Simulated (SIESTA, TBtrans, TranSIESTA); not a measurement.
# 7 atomic layers of InAs(001), As-terminated, between W(100) leads (relaxed at zero bias, lead layers held): electron transport, part 2 of 4

A study of how the conductance of 7 atomic layers of InAs(001), As-terminated, between W(100) leads (relaxed at zero bias, lead layers held) changes with the level of theory. The current runs along the third cell vector; the first and last atoms are layers of the leads.

SIESTA 5.4.2, TranSIESTA 5.4.2 and TBtrans 5.4.2; PBE, numerical atomic orbitals (DZP), PseudoDojo norm-conserving files converted to PSML; other levels are named step by step (the session's first sound run).

So far. Step 2 (Relaxation with the leads held): The path lists 11 of the run's 12 geometries; the energy of the last one is missing from the table. From the first geometry to the last the energy changes by -1.30 eV. Step 3 (One principal layer of the lead): SIESTA lists orbital radii in bohr. The longest on the lead's atoms, 6.68 bohr, is 3.54 Å, so two such orbitals overlap up to 7.07 Å; the nearest atoms of layers two apart are 8.26 Å apart.

## (4) The junction at zero bias

This step: PBE, numerical atomic orbitals (DZP), PseudoDojo norm-conserving files converted to PSML; open system by non-equilibrium Green functions (TranSIESTA 5.4.2).

System of this step: 7 atomic layers of InAs(001), As-terminated, between W(100) leads as built, then relaxed. The cell holds 33 atoms: 26 W, 4 As and 3 In. Its edges and angles: a = 4.497 Å, b = 4.497 Å, c = 31.766 Å, α = 90.0°, β = 90.0°, γ = 90.0°. Regions: left electrode layer, 8 atoms (8 W); scattering region, 17 atoms (10 W, 4 As and 3 In); right electrode layer, 8 atoms (8 W). The structure's axis is c.

The scattering region is made self-consistent with the leads attached; the density comes from a contour in the complex plane, and the charge is free to flow in or out.

File DEV.fdf:

```
SystemLabel DEV
NumberOfAtoms 33
NumberOfSpecies 3
%block ChemicalSpeciesLabel
  1 74 W
  2 33 As
  3 49 In
%endblock ChemicalSpeciesLabel
LatticeConstant 1.0 Ang
%block LatticeVectors
  4.497199 0.000000 0.000000
  0.000000 4.497199 0.000000
  0.000000 0.000000 31.766423
%endblock LatticeVectors
AtomicCoordinatesFormat Ang
%block AtomicCoordinatesAndAtomicSpecies
  0.000000 0.000000 0.795000 1
  2.248600 2.248600 0.795000 1
  2.248600 0.000000 2.385000 1
  0.000000 2.248600 2.385000 1
  0.000000 0.000000 3.975000 1
  2.248600 2.248600 3.975000 1
  2.248600 0.000000 5.565000 1
  0.000000 2.248600 5.565000 1
  0.000000 0.000001 7.119958 1
  2.248600 2.248600 7.196925 1
  2.248600 0.000000 8.703804 1
  0.000000 2.248600 8.659666 1
  -0.000000 -0.000000 10.091621 2
  2.248600 0.000000 11.967289 3
  2.248600 2.248600 13.525731 2
  0.000000 2.248600 15.086344 3
  0.000000 0.000000 16.646213 2
  2.248600 0.000000 18.200722 3
  2.248600 2.248600 20.076172 2
  2.248600 -0.000000 21.469418 1
  -0.000000 2.248591 21.512595 1
  0.000001 -0.000001 22.976916 1
  2.248600 2.248600 23.053779 1
  2.248600 0.000001 24.610993 1
  0.000001 2.248600 24.611907 1
  0.000000 0.000000 26.201423 1
  2.248600 2.248600 26.201423 1
  2.248600 0.000000 27.791423 1
  0.000000 2.248600 27.791423 1
  0.000000 0.000000 29.381423 1
  2.248600 2.248600 29.381423 1
  2.248600 0.000000 30.971423 1
  0.000000 2.248600 30.971423 1
%endblock AtomicCoordinatesAndAtomicSpecies
XC.Functional GGA
XC.Authors PBE
PAO.BasisSize DZP
PAO.EnergyShift 0.01 Ry
PAO.SplitNorm 0.15
Mesh.Cutoff 300 Ry
ElectronicTemperature 300 K
Spin non-polarized
MaxSCFIterations 200
SCF.MustConverge true
SCF.DM.Tolerance 0.002
SCF.H.Tolerance 0.03 eV
TS.SCF.DM.Tolerance 0.0001
TS.SCF.H.Tolerance 2.205e-04 Ry
SCF.Mixer.Method Pulay
SCF.Mixer.Weight 0.05
SCF.Mixer.History 10
WriteMullikenPop 1
%block kgrid.MonkhorstPack
  6 0 0 0.0
  0 6 0 0.0
  0 0 2 0.0
%endblock kgrid.MonkhorstPack
%block TS.Elecs
  Left
  Right
%endblock TS.Elecs
%block TS.Elec.Left
  HS ELEC.TSHS
  DM-init bulk
  chemical-potential Left
  semi-inf-direction -A3
  electrode-position 1
  bulk true
  Eta 0.0001 eV
  Out-of-core true
  tbt.Out-of-core false
%endblock TS.Elec.Left
%block TS.Elec.Right
  HS ELEC.TSHS
  DM-init bulk
  chemical-potential Right
  semi-inf-direction +A3
  electrode-position end -1
  bulk true
  Eta 0.0001 eV
  Out-of-core true
  tbt.Out-of-core false
%endblock TS.Elec.Right
%block TS.ChemPots
  Left
  Right
%endblock TS.ChemPots
%block TS.ChemPot.Left
  mu V/2
  contour.eq
    begin
      C-Left
      T-Left
    end
%endblock TS.ChemPot.Left
%block TS.Contour.C-Left
  part circle
  from -100.0 eV + V/2 to -10 kT + V/2
  points 40
  method g-legendre
%endblock TS.Contour.C-Left
%block TS.Contour.T-Left
  part tail
  from prev to inf
  points 10
  method g-fermi
%endblock TS.Contour.T-Left
%block TS.ChemPot.Right
  mu -V/2
  contour.eq
    begin
      C-Right
      T-Right
    end
%endblock TS.ChemPot.Right
%block TS.Contour.C-Right
  part circle
  from -100.0 eV - V/2 to -10 kT - V/2
  points 40
  method g-legendre
%endblock TS.Contour.C-Right
%block TS.Contour.T-Right
  part tail
  from prev to inf
  points 10
  method g-fermi
%endblock TS.Contour.T-Right
TS.Elecs.Neglect.Principal true
TS.Contours.Eq.Pole 2.5 eV
%block TS.Contours.nEq
  neq
%endblock TS.Contours.nEq
%block TS.Contour.nEq.neq
  part line
  from -|V|/2 - 5 kT to |V|/2 + 5 kT
  delta 0.02 eV
  method mid-rule
%endblock TS.Contour.nEq.neq
Diag.ParallelOverK true
SaveElectrostaticPotential true
DM.UseSaveDM true
SolutionMethod transiesta
TS.Voltage 0 eV
TS.SCF.dQ.Converge false
TS.Contours.nEq.Eta 0.005 eV
```

On the command line:

```console
OMP_NUM_THREADS=1 mpirun -n 4 siesta DEV.fdf > dzp.scf0.out
```

The program printed:

```text
[set-up: chosen lines alone; mixer, timer, moment and ruler lines and repeats of a warning are left out throughout]
                           *  WELCOME TO SIESTA  *
reinit: Reading from file DEV.fdf
reinit: System Label: DEV
Semicore shell(s) with  8 electrons included in the valence for W
Semicore shell(s) with 10 electrons included in the valence for As
Semicore shell(s) with 10 electrons included in the valence for In
# WARNING: This information might be incomplete!
siesta: System type = bulk
initatomlists: Number of atoms, orbitals, and projectors:     33   620   958
redata: Spin configuration                          = none
redata: Mesh Cutoff                                 =   300.0000 Ry
redata: Max. number of SCF Iter                     =      200
Total number of electrons:   463.000000
siesta: k-grid: Number of k-points = 46
Electrode: Left has very few k-points in the semi-infinite direction, at least 20 is recommended.
ts: Voltage                                         =    0.0000 Volts
ts: Electronic temperature                          =  300.000000 K
ts: Solution method                                 =    BTD
ts:           >> Electrodes <<
ts: >> Left
ts:   Semi-infinite direction for electrode         = negative wrt. E3
ts:   Chemical shift                                =    0.000000 eV
ts:   Electronic temperature                        =  300.000000 K
ts:   Bulk H, S in electrode region                 =    T
ts: >> Right
ts:   Semi-infinite direction for electrode         = positive wrt. E3
ts:   Chemical shift                                =    0.000000 eV
ts:   Electronic temperature                        =  300.000000 K
ts:   Bulk H, S in electrode region                 =    T
ts:            >> Residual contour <<
ts:    Number of poles                              =   16
ts:          >> Equilibrium contour <<
 Left principal cell is perfect!
 Right principal cell is perfect!
Attempting to read DM, EDM from TSDE file... Failed...
Attempting to read DM from file... Failed...
transiesta: Initialization run using siesta
InitMesh: MESH = 48 x 48 x 360 = 829440
InitMesh: Mesh cutoff (required, used) =   300.000   314.848 Ry
[...]
iscf     Eharris(eV)        E_KS(eV)     FreeEng(eV)     dDmax    Ef(eV) dHmax(eV)
   scf:    1   -70309.387842   -70518.834541   -70518.865518  1.381152 -2.283064 81.205039
   scf:    2   -67324.826709   -69632.843400   -69632.897442  0.455689 -0.877314304.868078
   scf:    3   -70613.414242   -70586.394140   -70586.431481  0.496146 -2.180433  9.880590
   scf:    4   -70590.663934   -70589.321454   -70589.354954  0.057218 -2.177521  5.415146
   scf:    5   -70590.412145   -70590.137148   -70590.171947  0.019358 -2.184723  6.603345
   scf:    6   -70592.442541   -70591.605699   -70591.642626  0.037364 -2.207762 10.989266
   scf:    7   -70605.776182   -70600.184044   -70600.214789  0.270429 -2.814814 10.146647
   scf:    8   -70602.085137   -70601.663448   -70601.690913  0.037288 -2.996409  3.654239
   scf:    9   -70602.064992   -70601.923215   -70601.949949  0.020637 -3.090095  1.540043
   scf:   10   -70602.138991   -70602.073803   -70602.101679  0.014244 -3.103949  0.868582
   scf:   11   -70602.031393   -70602.091330   -70602.119732  0.011917 -3.136819  1.978793
   scf:   12   -70602.108238   -70602.124594   -70602.153082  0.005750 -3.148058  0.612006
   scf:   13   -70602.130328   -70602.130086   -70602.158745  0.005111 -3.159478  0.362223
   scf:   14   -70602.132979   -70602.132978   -70602.161835  0.001204 -3.156456  0.243678
   scf:   15   -70602.133839   -70602.133444   -70602.162347  0.000787 -3.159007  0.162809
   scf:   16   -70602.134574   -70602.134164   -70602.163131  0.001441 -3.160158  0.032906
   scf:   17   -70602.134276   -70602.134230   -70602.163221  0.000389 -3.160898  0.033745
   scf:   18   -70602.134344   -70602.134289   -70602.163286  0.000269 -3.161335  0.029949
SCF Convergence by DM+H criterion
max |DM_out - DM_in|         :     0.0002694266
max |H_out - H_in|      (eV) :     0.0299489121
SCF cycle converged after 18 iterations
[...]
*  WELCOME TO TRANSIESTA  *
[...]
transiesta: Initializing bulk DM in electrodes.
[...]
transiesta: Charge distribution, target =    463.00000
Total charge                  [Q]  :    462.94169
Device                        [D]  :    234.84618
Left                          [E1] :   107.82076
Left                 / device [C1] :     4.07561
Right                         [E2] :   107.82076
Right                / device [C2] :     4.19914
Other                         [O]  :      4.17924
Excess charge                [dQ]  : -5.83052E-02
ts-q:         D        E1        C1        E2        C2         dQ
ts-q:  1343.735   107.821 -1127.596   107.821 -1083.296 -0.111E+04
[...]
iscf     Eharris(eV)        E_KS(eV)     FreeEng(eV)     dDmax    Ef(eV) dHmax(eV)
ts-scf:    1  8468817.265068  3177956.466273  3177956.466273********** -3.161335**********
ts-q:    71.523   107.821     2.424   107.821     2.458 -0.167E+03
ts-scf:    2  -761658.972471   -17728.674198   -17728.674198889.258173 -3.161335**********
ts-q:    89.235   107.821     1.632   107.821     1.092 -0.151E+03
[... further lines left out ...]
ts-q:     0.171   107.821    -0.300   107.821    -0.238 -0.244E+03
ts-scf:   14     4707.025351     4722.786068     4722.786068  0.193141 -3.161335  0.690808
ts-q:     0.171   107.821    -0.300   107.821    -0.238 -0.244E+03
ts-scf:   15     4722.728162     4722.788217     4722.788217  0.000368 -3.161335  0.056296
ts-q:     0.171   107.821    -0.300   107.821    -0.238 -0.244E+03
ts-scf:   16     4722.788369     4722.788654     4722.788654  0.000010 -3.161335  0.053283
ts-q:     0.171   107.821    -0.300   107.821    -0.238 -0.244E+03
ts-scf:   17     4722.788522     4722.789086     4722.789086  0.000009 -3.161335  0.050300
ts-q:     0.171   107.821    -0.300   107.821    -0.238 -0.244E+03
ts-scf:   18     4722.789198     4722.789372     4722.789372  0.000007 -3.161335  0.047919
ts-q:     0.171   107.821    -0.300   107.821    -0.238 -0.244E+03
ts-scf:   19     4722.789483     4722.789646     4722.789646  0.000007 -3.161335  0.045652
ts-q:     0.171   107.821    -0.300   107.821    -0.238 -0.244E+03
ts-scf:   20     4722.789666     4722.789946     4722.789946  0.000007 -3.161335  0.043352
ts-q:     0.171   107.821    -0.300   107.821    -0.238 -0.244E+03
ts-scf:   21     4722.789967     4722.790231     4722.790231  0.000007 -3.161335  0.041167
ts-q:     0.171   107.821    -0.300   107.821    -0.238 -0.244E+03
ts-scf:   22     4722.790248     4722.790504     4722.790504  0.000006 -3.161335  0.039085
ts-q:     0.171   107.821    -0.300   107.821    -0.238 -0.244E+03
ts-scf:   23     4722.790488     4722.790784     4722.790784  0.000006 -3.161335  0.037010
ts-q:     0.171   107.821    -0.300   107.821    -0.238 -0.244E+03
ts-scf:   24     4722.791183     4722.795605     4722.795605  0.000112 -3.161335  0.000104
ts-q:     0.171   107.821    -0.300   107.821    -0.238 -0.244E+03
ts-scf:   25     4722.795604     4722.795605     4722.795605  0.000000 -3.161335  0.000099
SCF Convergence by DM+H criterion
max |DM_out - DM_in|         :     0.0000000119
max |H_out - H_in|      (eV) :     0.0000991273
     Q(TS) - Q(dev)          :  -243.5459054606
SCF cycle converged after 25 iterations
[...]
siesta: E_KS(eV) =            18940.7667
[...]
Max 4799.854568    constrained
[...]
Max 4799.854568    constrained
[...]
transiesta: Charge distribution, target =    463.00000
Total charge                  [Q]  :    219.45409
Device                        [D]  :      0.17137
Left                          [E1] :   107.82076
Left                 / device [C1] :    -0.30024
Right                         [E2] :   107.82076
Right                / device [C2] :    -0.23780
Other                         [O]  :      4.17924
Excess charge                [dQ]  : -2.43546E+02
[...]
siesta: Final energy (eV):
siesta:  Band Struct. = -105374.886404
siesta:       Kinetic =    8769.067506
siesta:       Hartree = -492008.155567
siesta:         Edftu =       0.000000
siesta:       Eso     =       0.000000
siesta:    Ext. field =       0.000000
siesta:         Exch. =  -10227.183700
siesta:         Corr. =    -659.861942
siesta:     Bulk bias =       0.000000
siesta:   Exch.-corr. =  -10887.045641
siesta:  Ion-electron =  504309.378865
siesta:       Ion-ion =    8757.521586
siesta:       Ekinion =       0.000000
siesta: D3 dispersion =       0.000000
siesta:         Total =   18940.766749
ts:         E-dN  =       0.000000
ts:     Band Stru =     294.839606
ts:       Kinetic =       2.562466
ts:      Ion-elec =  498857.912761
ts:         Total =    4722.795605
siesta:         Fermi =      -3.161335
[...]
WARNING: BASIS_ENTHALPY and BASIS_HARRIS_ENTHALPY files are deprecated. They will be removed in future releases.
[...]
Job completed
Job completed
```

The job ended after 10 min (4 MPI ranks of Arm Neoverse V2, shared host; peak memory 1.7 GiB).

The run finished; it serves as a test, and its numbers are not taken as the result.

The cycle met its tolerances with 244 electrons missing, so this case is not a sound solution and its transmission is not used. The charge balance is the check that shows it.

## (5) Self-consistent junction, 0 V, case periodic cell

This step: PBE, numerical atomic orbitals (DZP), PseudoDojo norm-conserving files converted to PSML; periodic run of the junction (SIESTA 5.4.2).

Changed here: periodic cell. A periodic run needs no contour and no self-energies in its cycle; at zero bias it agrees with the open one where the leads screen well.

Edit DEV.fdf of step 4 so:

```diff
@@ -60,6 +60,4 @@
 SCF.MustConverge true
-SCF.DM.Tolerance 0.002
-SCF.H.Tolerance 0.03 eV
-TS.SCF.DM.Tolerance 0.0001
-TS.SCF.H.Tolerance 2.205e-04 Ry
+SCF.DM.Tolerance 0.0001
+SCF.H.Tolerance 0.001 eV
 SCF.Mixer.Method Pulay
@@ -157,5 +155,3 @@
 DM.UseSaveDM true
-SolutionMethod transiesta
-TS.Voltage 0 eV
-TS.SCF.dQ.Converge false
-TS.Contours.nEq.Eta 0.005 eV
+SolutionMethod diagon
+TS.HS.Save true
```

On the command line:

```console
OMP_NUM_THREADS=1 mpirun -n 4 siesta DEV.fdf > periodic.scf0.out
```

The program printed:

```text
[...]
initatomlists: Number of atoms, orbitals, and projectors:     33   620   958
siesta: k-grid: Number of k-points = 46
Attempting to read DM from file... Failed...
InitMesh: MESH = 48 x 48 x 360 = 829440
[...]
iscf     Eharris(eV)        E_KS(eV)     FreeEng(eV)     dDmax    Ef(eV) dHmax(eV)
[...]
scf:   25   -70602.134442   -70602.134438   -70602.163468  0.000031 -3.231534  0.002101
   scf:   26   -70602.134462   -70602.134450   -70602.163471  0.000149 -3.231600  0.001063
   scf:   27   -70602.134454   -70602.134452   -70602.163471  0.000020 -3.231605  0.001095
   scf:   28   -70602.134454   -70602.134453   -70602.163471  0.000019 -3.231607  0.000818
[...]
SCF Convergence by DM+H criterion
max |DM_out - DM_in|         :     0.0000190744
max |H_out - H_in|      (eV) :     0.0008184269
SCF cycle converged after 28 iterations
siesta:         Total =  -70602.134453
siesta:         Fermi =      -3.231607
Job completed
```

Run time: 6 min. Hardware: 4 MPI ranks; peak memory 1.7 GiB.

Counted from each run's Fermi level, the end layer's on-site energies lie 0.045 eV from those of the bulk electrode, a small step on average.

(Part 2 of 4 ends here.)

[Logs are printed without paths, hosts, clocks, repeated set-up lines and the standing remarks that a program may print on its own settings, such as how far it seeks lower states.]

[Hosts, paths, dates, database ids (printed as entryN), source tags and the programs' standing remarks are cut or masked in the printed files.]

[The hand estimate by Mott's formula is printed only where it lies within 25 % of the full integral.]
